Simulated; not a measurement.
**One crystal, many levels of theory: Ge5F2 (fluorine-terminated (110) film, 5 layers)**

Wanted: a ladder of band gaps for Ge5F2 (fluorine-terminated (110) film, 5 layers), cheapest first.

Main program and level: unnamed code; density functionals, hybrids and G0W0, plane waves, PAW.

This is a report of a sequence of runs, with most program output left out.

### 1. Set-up

The cell holds 14 atoms: 10 Ge and 4 F. Cell: a = 4.001 Å, b = 5.658 Å, c = 44.800 Å, α = 90.0°, β = 90.0°, γ = 90.0°. It derives from Ge. Vacuum lies along c.

The structure was relaxed with PBEsol (ions only). The runs that relaxed it are not among those shown. The Coulomb interaction is cut off across the vacuum.

### 2. PBEsol on the 6×4×1 mesh

The cheap functional maps the bands first; the places of the edges decide which points the dearer methods must see.

This step: DFT, PBEsol, plane waves, PAW; PAW set soft_1.

input.yaml

```yaml
crystal:
  lattice:
    - [4.000810168, 0.0, 0.0]
    - [0.0, 5.658, 0.0]
    - [0.0, 0.0, 44.8]
  atoms:
    - { symbol: Ge, position: [0.0, 0.0034739222, 0.4107775823] }
    - { symbol: Ge, position: [0.0, 0.7500228169, 0.4553454924] }
    - { symbol: Ge, position: [0.5, 0.4999771831, 0.4553454924] }
    - { symbol: Ge, position: [0.5, 0.2465260778, 0.4107775823] }
    - { symbol: Ge, position: [0.0, 0.0002228646, 0.5] }
    - { symbol: Ge, position: [0.0, 0.7500228169, 0.5446545076] }
    - { symbol: Ge, position: [0.5, 0.4999771831, 0.5446545076] }
    - { symbol: Ge, position: [0.5, 0.2497771354, 0.5] }
    - { symbol: Ge, position: [0.0, 0.0034739222, 0.5892224177] }
    - { symbol: Ge, position: [0.5, 0.2465260778, 0.5892224177] }
    - { symbol: F, position: [0.0, 0.8185065345, 0.3796490739] }
    - { symbol: F, position: [0.5, 0.4314934655, 0.3796490739] }
    - { symbol: F, position: [0.0, 0.8185065345, 0.6203509261] }
    - { symbol: F, position: [0.5, 0.4314934655, 0.6203509261] }
  periodic: [true, true, false]
kpoints:
  mp_grid: { grid: [6, 4, 1] }
  band_path:
    path: [[0, 0, 0], [0.5, 0, 0], [0.5, 0.5, 0], [0, 0.5, 0], [0, 0, 0]]
    npoints: 10
hamiltonian:
  xc: pbesol
  pseudopotentials: { kind: paw, paw: { folder: soft_1 }, xc_functional: pbe }
scf:
  occupations: { method: fermi_dirac, width: 0.02 }
  n_extra_bands: 8
output:
  eigenvalues: true
  forces: true
  stress: true
  write_density: true
  write_potential: true
  elf: true
  volumetric_format: npy
```

Started as:

```console
$ dft run input.yaml --threads 3 --pin off --max-ram 92160MiB --backend cuda --events-out ev --progress --plain --runs-dir out --devices 1 --max-vram 13GiB
```

Run time: 12 s. Hardware: 1 × NVIDIA H100 80GB HBM3 (shared by 6 runs) with 3 threads of AMD EPYC 7R13 (Zen 3), shared host; peak memory 1.6 GiB.

Numbers from this step:

- filled bands: 84
- gap: 0.5503 eV
- valence top at: Γ
- conduction bottom at: k = (0.000, 0.100, 0.000)
- least direct gap: 0.5655 eV
- cell height: 44.8 Å
- thickness between outer atoms: 10.78 Å
- ionisation potential (top face): 6.745 eV
- electron affinity (top face): 6.194 eV

The gap is indirect, with the least direct gap 0.015 eV higher.

### 3. PBEsol+SOC on the 6×4×1 mesh

The many-body steps leave out spin-orbit coupling, so its effect is taken from a two-component run, with twice the bands.

This step: DFT, PBEsol with spin-orbit coupling, plane waves, PAW; PAW set soft_1.

Changes to input.yaml since step 2:

```diff
@@ -24,10 +24,18 @@
   band_path:
-    path: [[0, 0, 0], [0.5, 0, 0], [0.5, 0.5, 0], [0, 0.5, 0], [0, 0, 0]]
-    npoints: 10
+    path:
+      - [0.0, 0.0, 0.0]
+      - [0.5, 0.0, 0.0]
+      - [0.5, 0.5, 0.0]
+      - [0.0, 0.5, 0.0]
+      - [0.0, 0.1, 0.0]
+    npoints: 1
 hamiltonian:
   xc: pbesol
-  pseudopotentials: { kind: paw, paw: { folder: soft_1 }, xc_functional: pbe }
+  pseudopotentials: { kind: paw_fr, paw: { folder: soft_1 }, xc_functional: pbe }
 scf:
   occupations: { method: fermi_dirac, width: 0.02 }
-  n_extra_bands: 8
+  n_extra_bands: 16
+magnetization:
+  noncollinear: true
+  spin_orbit: true
 output:
@@ -36,5 +44 @@
   stress: true
-  write_density: true
-  write_potential: true
-  elf: true
-  volumetric_format: npy
```

The job ended after 14 s (1 × NVIDIA H100 80GB HBM3 (shared by 6 runs) with 3 threads; peak memory 1.8 GiB; 24 s of CPU time).

This step gave:

| Item | Value |
| --- | --- |
| gap | 0.5491 eV |
| valence top at | Γ |
| conduction bottom at | k = (0.000, 0.100, 0.000) |
| least direct gap | 0.5651 eV |
| cell height | 44.8 Å |
| thickness between outer atoms | 10.78 Å |
| ionisation potential (top face) | 6.741 eV |
| electron affinity (top face) | 6.192 eV |

The gap is that of PBEsol.

### 4. HSE06 on the 6×4×1 mesh

The screened hybrid is the usual rung above semilocal functionals: a quarter of exact exchange, cut off beyond a few ångström.

This step: DFT, HSE06, plane waves, PAW; PAW set soft_1.

Changes to input.yaml since step 3:

```diff
@@ -32,13 +32,8 @@
 hamiltonian:
-  xc: pbesol
-  pseudopotentials: { kind: paw_fr, paw: { folder: soft_1 }, xc_functional: pbe }
+  xc: hse06
+  pseudopotentials: { kind: paw, paw: { folder: soft_1 } }
 scf:
-  occupations: { method: fermi_dirac, width: 0.02 }
-  n_extra_bands: 16
-magnetization:
-  noncollinear: true
-  spin_orbit: true
+  occupations: { method: fixed }
+  n_extra_bands: 8
 output:
   eigenvalues: true
-  forces: true
-  stress: true
```

It took 3.4 min on 1 × NVIDIA H100 80GB HBM3 (shared by 6 runs) with 3 threads; peak memory 3.9 GiB; 5.9 min of CPU time.

This step gave:

```yaml
gap: 1.302 eV
valence_top_at: Γ
conduction_bottom_at: Y
least_direct_gap: 1.468 eV
ionisation_potential_top_face: 7.329 eV
electron_affinity_top_face: 6.027 eV
```

The gap stands +0.75 eV against PBEsol, and the conduction bottom moves to (0.000, 0.500, 0.000).

### 5. G0W0@PBEsol, 4×4×1 mesh, 1495 empty bands, screening to 75 eV, PAW set soft_1 files

G0W0 replaces the xc potential by the self-energy, built once from these orbitals. Only a window of levels is corrected, while the sums run over the empty bands that the input names. This step takes PAW set soft_1 files.

This step: G0W0 on PBEsol, plane waves, PAW; PAW set soft_1.

Changes to input.yaml since step 4:

```diff
@@ -22,18 +22,14 @@
 kpoints:
-  mp_grid: { grid: [6, 4, 1] }
-  band_path:
-    path:
-      - [0.0, 0.0, 0.0]
-      - [0.5, 0.0, 0.0]
-      - [0.5, 0.5, 0.0]
-      - [0.0, 0.5, 0.0]
-      - [0.0, 0.1, 0.0]
-    npoints: 1
+  mp_grid: { grid: [4, 4, 1] }
 hamiltonian:
-  xc: hse06
-  pseudopotentials: { kind: paw, paw: { folder: soft_1 } }
+  xc: pbesol
+  pseudopotentials: { kind: paw, paw: { folder: soft_1 }, xc_functional: pbe }
 scf:
   occupations: { method: fixed }
-  n_extra_bands: 8
-output:
-  eigenvalues: true
+  convergence: { dr2_threshold: 1.0e-10 }
+gw:
+  n_empty_bands: 1495
+  ecut_chi: 75.0
+  qp_bands: [v4, c4]
+  qp_kpoints: band_edges
+  screening: { model: contour_deformation }
```

It took 3 min on 1 × NVIDIA H100 80GB HBM3 (shared by 6 runs) with 3 threads; peak memory 9.7 GiB.

This step gave:

| Item | Value |
| --- | --- |
| bands summed | 1579 |
| plane waves in the screening matrix | 1437 |
| G0W0 gap on the mesh | 1.140 eV |
| k of the valence top | 0, 0, 0 |
| k of the conduction bottom | 0, -0.5, 0 |
| starting gap on the mesh | 0.5609 eV |
| least direct G0W0 gap on the computed points | 1.332 eV |

The gap on the mesh goes from 0.56 eV to 1.14 eV, a correction of +0.58 eV, though a band edge has moved to another state.

### 6. Gap and cost by level

Times are wall times on 1 × NVIDIA H100 80GB HBM3 (shared by 6 runs) with 3 threads of AMD EPYC 7R13 (Zen 3), shared host, good to a factor of about two. G0W0 rows are gaps on the mesh, lowered by the amount that the mesh misses the start's edges, a rough step that assumes the same correction there, and left as they are where G0W0 moved an edge. Each GW time includes its own self-consistent start, and the row with a band path holds that path's cost.

| level | mesh | empty bands, cutoff | gap (eV) | least direct gap (eV) | time |
| --- | --- | --- | --- | --- | --- |
| PBEsol | 6×4×1 | - | 0.55 | 0.57 | 12 s |
| PBEsol+SOC | 6×4×1 | - | 0.55 | 0.57 | 14 s |
| HSE06 | 6×4×1 | - | 1.30 | 1.47 | 3.4 min |
| G0W0@PBEsol | 4×4×1 | 1495, 75 eV | 1.14 | - | 3 min |

### 7. Outcome

- PBEsol: 0.55 eV
- PBEsol+SOC: 0.55 eV
- HSE06: 1.30 eV
- G0W0@PBEsol: 1.14 eV (1579 bands)
- how G0W0 is read: gap on the mesh, lowered by the amount that the mesh misses the start's edges, a rough step that assumes the same correction there
- known limits: not at the basis limit; coarse mesh for a sheet; no spin-orbit coupling

In words: The lowest rung within 0.25 eV of G0W0@PBEsol is HSE06 (1.30 eV). Of the functionals, HSE06 lies nearest G0W0@PBEsol (+0.16 eV). Spin-orbit coupling changes the PBEsol gap by −0.001 eV; only rows marked SOC hold it. G0W0 puts an edge on another state, which the coupling can shift by another amount. Bands and cutoff are finite, so the gap is not at the basis limit. The miss can reach some tenths of an eV and take either sign; the mesh is an error of its own. In a film the band edges may be surface states, so its gap need not approach the bulk's. At these cutoffs the gaps of films stand short of the band limit, often by tenths of an eV, while the trend with thickness is less touched. The mesh in the plane is coarse for a sheet; gap and any exciton binding can still move on denser ones.

[Paths, hosts, dates, memory and timing lines, banners, echoed tables and standing remarks are left out of the program output.]

[Logs are printed without paths, hosts, clocks, repeated set-up lines and the standing remarks that a program may print on its own settings, such as how far it seeks lower states.]

[Runs of the session that timed out or met a known fault of the program may be left out.]

[Cells called generated may have been cut or substituted from an entry of the Crystallography Open Database or the Materials Project.]

[Hosts, paths, dates, database ids (printed as entryN), source tags and the programs' standing remarks are cut or masked in the printed files.]
